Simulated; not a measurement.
# Scatterers in a linear In chain, part 2 of 6

Wanted: T(E), conductance and thermopower of the chain with each of a few defects.

DFT LDA, plane waves, PAW; relaxation of a chain's period (the session's first sound run).

So far. Step 2 (The relaxed wire): The cell's length comes to 2.683 Å with no moment.

### Step 3. The perfect wire

This step: DFT LDA, plane waves, PAW; channels and complex bands of a perfect chain.

At the relaxed period the Bloch states of the perfect chain are found at each energy: those that move forward count the open channels, and those that decay describe how a disturbance dies away inside the wire itself. An energy step of 0.035 eV is under the 0.039 eV that the program asks for its thermal average at 300 K.

File input.yaml:

```yaml
crystal:
  lattice:
    - [7.5, 0.0, 0.0]
    - [0.0, 7.5, 0.0]
    - [0.0, 0.0, 2.6834717747]
  atoms:
    - { symbol: In, position: [0.5, 0.5, 0.0] }
kpoints:
  mp_grid: { grid: [1, 1, 30] }
scf:
  occupations: { method: fermi_dirac, width: 0.05 }
hamiltonian:
  xc: lda
output:
  transmission:
    e_range: [-2, 2]
    de: 0.035
    kmesh: [1, 1]
    reduced_basis: true
    leads: [[0, 0]]
```

On the command line:

```console
dft run input.yaml --threads 4 --pin off --max-ram 8192MiB --backend cpu --events-out ev --progress --plain --runs-dir out
```

Numbers of over 12 decimals in the logs are rounded to 6 here.

Log:

```text
[...]
Crystal: 1 atoms, lattice volume = 150.945 Å³
Basis set: ecut = 420 eV, 3017 PW (Γ)
Bands: 11, of which v1, the nominal top of the filled ones, is band 7 counted from 1 (6 counted from 0)
Symmetry: 16 space group operations
[...]
k-points: 16 of 30
[...]
SCF iter   1: F=—  HF=-5455.582574 eV  |F-HF|=—  |Δ(HF+E_count)|=         —  Δρ=3.10e-3  dr2=1.96e-2  ethr=1.77e-3  ⟨swp⟩=5.8  Hψ=1167  notcnv=0
[...]
SCF iter   7: F=-5455.576430 eV  HF=-5455.576430 eV  |F-HF|=1.26e-9  |Δ(HF+E_count)|=   6.08e-8  Δρ=6.33e-7  dr2=7.16e-10  ethr=4.94e-10  ⟨swp⟩=1.0  Hψ=436  notcnv=0
SCF 1 converged in 7 iterations: F = -5455.576430 eV  dr2 = 7.16e-10
[...]
transmission: 4 of 24 steps passed
transmission: 8 of 24 steps passed
[...]
transmission: 24 of 24 steps passed
SCF converged after 7 iterations
Free energy (F): -5455.576430 eV
[...]
Internal energy: -5455.561184 eV  (E = F + TS)
E sigma→0 (E₀):  -5455.568807 eV
Entropy (-TS):   -0.015245 eV (-15.245 meV/atom)
Fermi energy:    -1.472005 eV
[...]
--- Band table (eV; the first three rows and the last of 16) ---
  k-point 0: bands = [... 3 lower, -15.8137, -15.8137, -8.1991, -1.7366, -1.7366, 1.2891, 2.5538, 4.0540]
  k-point 1: bands = [... 3 lower, -15.8214, -15.8214, -8.1774, -1.7082, -1.7082, 1.3115, 2.5764, 4.0760]
  k-point 2: bands = [... 3 lower, -15.8441, -15.8441, -8.1120, -1.6232, -1.6232, 1.3788, 2.6444, 4.1419]
  k-point 15: bands = [... 3 lower, -16.0867, -15.5165, -2.7348, -2.2763, 2.8704, 2.8704, 5.5523, 5.5523]
--- Transmission ---
  basis      : 497 plane waves across, 4 finite elements along
  points     : 1, standing for a mesh of 1 x 1
  filling    : by the input's occupations and mesh, since the crystals that have channels conduct as metals do. If one of these is a semiconductor, that mesh has misplaced its level
  energies   : 115 from -2.000000 to 1.990000 eV about the Fermi level, 0.035000 eV apart; the leads are filled to 0.000000 eV, and channels, transmission and decay are at -0.005000 eV
  crystal 0  : In1, at the sites [0, 0], period 2.6835 Å: whole cells are its period
    offset         : up to 0.0000 Å between an atom of the period and one for which it stands
    filled         : 16.5 meV under the level at which it is neutral
    channels       : 3.000000e0 a spin
    conductance    : 4.1322e14 S/m² at 300 K; may be off by some 0.0 % by where its bands' edges are placed, 0.0 % from the distance to neutral
```

It took 8.8 s on 4 threads of Arm Neoverse V1, shared host; peak memory 0.48 GiB.

Numbers from this step:

* energy at zero smearing: -5455.5688 eV
* channels at the energy nearest the Fermi level, one spin: 3
* conductance of the lead as this run defines it: 3.000 G₀
* band gap: 0 eV

Open channels of the lead, one spin against energy, zero at the Fermi level:

energy (eV), open channels of the lead, one spin and a bar:
```
   -2.000       1.00 ##########
   -1.790       1.00 ##########
   -1.615       1.00 ##########
   -1.405       1.00 ##########
   -1.195       0.00 
   -0.985       0.00 
   -0.810       0.00 
   -0.600       1.00 ##########
   -0.390       1.00 ##########
   -0.215       3.00 ##############################
   -0.005       3.00 ##############################
    0.205       3.00 ##############################
    0.415       3.00 ##############################
    0.590       3.00 ##############################
    0.800       3.00 ##############################
    1.010       3.00 ##############################
    1.185       3.00 ##############################
    1.395       3.00 ##############################
    1.605       3.00 ##############################
    1.815       3.00 ##############################
```

The slowest values at each energy, most degenerate partners merged, listed up to 1.5 1/Å. Table of Im kz of the slowest decaying states by energy, zero at the Fermi level:

| energy (eV) | decay 1 (Å⁻¹) | decay 2 (Å⁻¹) | decay 3 (Å⁻¹) | decay 4 (Å⁻¹) |
| --- | --- | --- | --- | --- |
| -2.000 | 0.589 | 1.14 | 1.28 | 1.36 |
| -1.790 | 0.555 | 1.11 | 1.25 | 1.34 |
| -1.615 | 0.524 | 1.09 | 1.23 | 1.33 |
| -1.405 | 0.483 | 1.07 | 1.21 | 1.31 |
| -1.195 | 0.0157 | 0.438 | 1.04 | 1.19 |
| -0.985 | 0.0214 | 0.387 | 1.01 | 1.16 |
| -0.810 | 0.0048 | 0.338 | 0.986 | 1.14 |
| -0.600 | 0.266 | 0.957 | 1.12 | 1.25 |
| -0.390 | 0.163 | 0.926 | 1.09 | 1.23 |
| -0.215 | 0.900 | 1.07 | 1.21 | 1.26 |
| -0.005 | 0.868 | 1.04 | 1.19 | 1.24 |
| 0.205 | 0.834 | 1.01 | 1.18 | 1.22 |
| 0.415 | 0.799 | 0.986 | 1.16 | 1.19 |
| 0.590 | 0.768 | 0.962 | 1.14 | 1.17 |
| 0.800 | 0.730 | 0.932 | 1.12 | 1.15 |
| 1.010 | 0.690 | 0.901 | 1.10 | 1.12 |
| 1.185 | 0.654 | 0.875 | 1.08 | 1.10 |
| 1.395 | 0.609 | 0.842 | 1.06 | 1.07 |
| 1.605 | 0.560 | 0.807 | 1.03 | 1.04 |
| 1.815 | 0.507 | 0.772 | 1.01 | 1.02 |

By hand: the program gives 4.1322 × 10^14 S/m² over the cell's cross-section of 56.25 Å² = 5.625 × 10^-19 m², so one cell conducts 2.324 × 10^-4 S. Divided by G0 = 2e²/h = 7.748 × 10^-5 S this is 3.00 G0, a resistance of 4.30 kΩ.

At the computed energy nearest the Fermi level there are 3 channels a spin, and the thermal average gives 3.00 G₀.

### Step 4. Relaxation of the scattering region, 12 atoms, defect one In replaced by C

This step: DFT LDA, plane waves, PAW; relaxation of a junction in a chain, ends held.

System of this step: linear In chain, one In replaced by C. The cell holds 12 atoms: 11 In and 1 C. Cell: a = 7.500 Å, b = 7.500 Å, c = 31.014 Å, α = 90.0°, β = 90.0°, γ = 90.0°. Regions: held atoms, 7 atoms (7 In); free atoms, 5 atoms (4 In and 1 C). Vacuum lies along a and b. The structure's axis is c.

5 atoms at the defect are free to relax, while 7 stay where the perfect chain has them, so that the ends still repeat as a lead.

File input.yaml:

```yaml
crystal:
  lattice:
    - [7.5, 0.0, 0.0]
    - [0.0, 7.5, 0.0]
    - [0.0, 0.0, 31.013661297]
  atoms:
    - { symbol: In, position: [0.5, 0.5, 0.0] }
    - { symbol: In, position: [0.5, 0.5, 0.086525475] }
    - { symbol: In, position: [0.5, 0.5, 0.17305095] }
    - { symbol: In, position: [0.5, 0.5, 0.259576425] }
    - { symbol: In, position: [0.5, 0.5, 0.3461019] }
    - { symbol: In, position: [0.5, 0.5, 0.432627375] }
    - { symbol: C, position: [0.5, 0.5, 0.5] }
    - { symbol: In, position: [0.5, 0.5, 0.567372625] }
    - { symbol: In, position: [0.5, 0.5, 0.6538981] }
    - { symbol: In, position: [0.5, 0.5, 0.740423575] }
    - { symbol: In, position: [0.5, 0.5, 0.82694905] }
    - { symbol: In, position: [0.5, 0.5, 0.913474525] }
kpoints:
  mp_grid: { grid: [1, 1, 2] }
scf:
  occupations: { method: fermi_dirac, width: 0.05 }
hamiltonian:
  xc: lda
relax:
  constraints: [{ sites: [0, 1, 2, 3, 9, 10, 11] }]
  f_tol: 0.03
  max_steps: 40
```

Log:

```text
[...]
Crystal: 12 atoms, lattice volume = 1744.518 Å³
Basis set: ecut = 420 eV, 34127 PW (Γ)
Bands: 89, of which v1, the nominal top of the filled ones, is band 74 counted from 1 (73 counted from 0)
Symmetry: 16 space group operations
[...]
k-points: 2
[...]
SCF iter   1: F=—  HF=-60250.105545 eV  |F-HF|=—  |Δ(HF+E_count)|=         —  Δρ=3.95e-3  dr2=1.80e0  ethr=1.77e-3  ⟨swp⟩=5.5  Hψ=609  notcnv=0
[...]
SCF iter   7: F=-60249.986848 eV  HF=-60249.986865 eV  |F-HF|=1.65e-5  |Δ(HF+E_count)|=   3.86e-6  Δρ=1.84e-5  dr2=2.12e-5  ethr=1.53e-8  ⟨swp⟩=3.0  Hψ=569  notcnv=0
SCF 1 converged in 7 iterations: F = -60249.986848 eV  dr2 = 2.12e-5
[...]
relax step   1: F+E_penalty+E_count = -60249.98684807 eV  Δ(F+E_penalty+E_count) = +0.000e0 eV  max|allowed force component| = 2.059e0 eV/Å  Δτ_max = 0.0000 Å  (7 SCF iters, dr2 threshold 2.25e-5 eV, accepted)
[...]
SCF iter   7: F=-60250.303975 eV  HF=-60250.303990 eV  |F-HF|=1.57e-5  |Δ(HF+E_count)|=   1.39e-5  Δρ=1.87e-5  dr2=2.11e-5  ethr=6.80e-8  ⟨swp⟩=3.0  Hψ=547  notcnv=0
SCF 2 converged in 7 iterations: F = -60250.303975 eV  dr2 = 2.11e-5
[...]
relax step   2: F+E_penalty+E_count = -60250.30397452 eV  Δ(F+E_penalty+E_count) = -3.171e-1 eV  max|allowed force component| = 4.767e-2 eV/Å  Δτ_max = 0.1317 Å  (7 SCF iters, dr2 threshold 1.00e-4 eV, accepted)
[...]
SCF iter   5: F=-60250.303988 eV  HF=-60250.303988 eV  |F-HF|=3.44e-8  |Δ(HF+E_count)|=   6.39e-8  Δρ=6.19e-7  dr2=4.15e-8  ethr=6.80e-11  ⟨swp⟩=3.5  Hψ=616  notcnv=0
SCF 3 converged in 5 iterations: F = -60250.303988 eV  dr2 = 4.15e-8
relax step   3: F+E_penalty+E_count = -60250.30398824 eV  Δ(F+E_penalty+E_count) = -1.372e-5 eV  max|allowed force component| = 4.728e-2 eV/Å  Δτ_max = 0.0000 Å  (5 SCF iters, accepted)
SCF iter   1: F=—  HF=-60250.304859 eV  |F-HF|=—  |Δ(HF+E_count)|=         —  Δρ=1.73e-4  dr2=3.25e-3  ethr=4.62e-5  ⟨swp⟩=2.0  Hψ=286  notcnv=0  defer=4
[...]
SCF iter   7: F=-60250.304419 eV  HF=-60250.304419 eV  |F-HF|=3.09e-8  |Δ(HF+E_count)|=   6.32e-8  Δρ=9.75e-7  dr2=4.43e-8  ethr=6.80e-11  ⟨swp⟩=2.0  Hψ=682  notcnv=0
SCF 4 converged in 7 iterations: F = -60250.304419 eV  dr2 = 4.43e-8
relax step   4: F+E_penalty+E_count = -60250.30441902 eV  Δ(F+E_penalty+E_count) = -4.308e-4 eV  max|allowed force component| = 1.323e-2 eV/Å  Δτ_max = 0.0088 Å  (7 SCF iters, accepted)
SCF converged after 7 iterations
Free energy (F): -60250.304419 eV
[...]
Internal energy: -60250.137913 eV  (E = F + TS)
E sigma→0 (E₀):  -60250.221166 eV
Entropy (-TS):   -0.166506 eV (-13.875 meV/atom)
Fermi energy:    -1.584786 eV
[...]
--- Forces (eV/Å), atoms counted from 1 ---
  atom   1  In     0.00000000     0.00000000     0.00000000
  atom   2  In     0.00000000     0.00000000     0.13889350
  atom   3  In    -0.00000000     0.00000000     0.10436844
  atom   4  In    -0.00000000     0.00000000     0.34615086
  atom   5  In    -0.00000000    -0.00000000    -0.01322707
  atom   6  In     0.00000000     0.00000000     0.00189976
  atom   7  C      0.00000000    -0.00000000     0.00000000
  atom   8  In     0.00000000     0.00000000    -0.00189976
  atom   9  In    -0.00000000     0.00000000     0.01322707
  atom  10  In     0.00000000    -0.00000000    -0.34615086
  atom  11  In    -0.00000000     0.00000000    -0.10436844
  atom  12  In     0.00000000    -0.00000000    -0.13889350
  max |Σ_I F_I| component: 5.55e-17 eV/Å
--- Relaxed structure (4 steps of the walk, 4 accepted, 0 SCFs on fresh bases) ---
  F+E_penalty+E_count = -60250.30441902 eV   max|allowed force component| = 1.323e-2 eV/Å
  atoms:
    - { symbol: In, position: [0.5, 0.5, 0.0] }
    - { symbol: In, position: [0.5, 0.5, 0.086525475] }
    - { symbol: In, position: [0.5, 0.5, 0.17305095] }
    - { symbol: In, position: [0.5, 0.5, 0.259576425] }
    - { symbol: In, position: [0.5, 0.5, 0.348978] }
    - { symbol: In, position: [0.5, 0.5, 0.436982] }
    - { symbol: C, position: [0.5, 0.5, 0.5] }
    - { symbol: In, position: [0.5, 0.5, 0.563018] }
    - { symbol: In, position: [0.5, 0.5, 0.651022] }
    - { symbol: In, position: [0.5, 0.5, 0.740423575] }
    - { symbol: In, position: [0.5, 0.5, 0.82694905] }
    - { symbol: In, position: [0.5, 0.5, 0.913474525] }
```

The job ended after 17 s (4 threads; peak memory 1.9 GiB).

Relaxation path:

| step | energy less that of the first step (eV) | largest force component (eV/Å) |
| --- | --- | --- |
| 1 | 0.0000 | 2.0589 |
| 2 | -0.3171 | 0.0477 |
| 3 | -0.3171 | 0.0473 |
| 4 | -0.3176 | 0.0132 |

The run keeps the 16 symmetry operations that it works with, so distortions that break them were not tested.

The atoms that moved most (Å):

| atom | dx | dy | dz | length |
| --- | --- | --- | --- | --- |
| In6 | 0.000 | 0.000 | 0.135 | 0.135 |
| In8 | 0.000 | 0.000 | -0.135 | 0.135 |
| In5 | 0.000 | 0.000 | 0.089 | 0.089 |
| In9 | 0.000 | 0.000 | -0.089 | 0.089 |

This step gave:

```yaml
energy_at_zero_smearing: -60250.2212 eV
```

The largest force component on a free atom ends at 0.013 eV/Å, under the limit of 0.03. C ends nearest to In at 1.95 Å and In at 1.95 Å.

[end of part 2 of 6]

[Logs are printed without paths, hosts, clocks, repeated set-up lines and the standing remarks that a program may print on its own settings, such as how far it seeks lower states.]

[Hosts, paths, dates, database ids (printed as entryN), source tags and the programs' standing remarks are cut or masked in the printed files.]
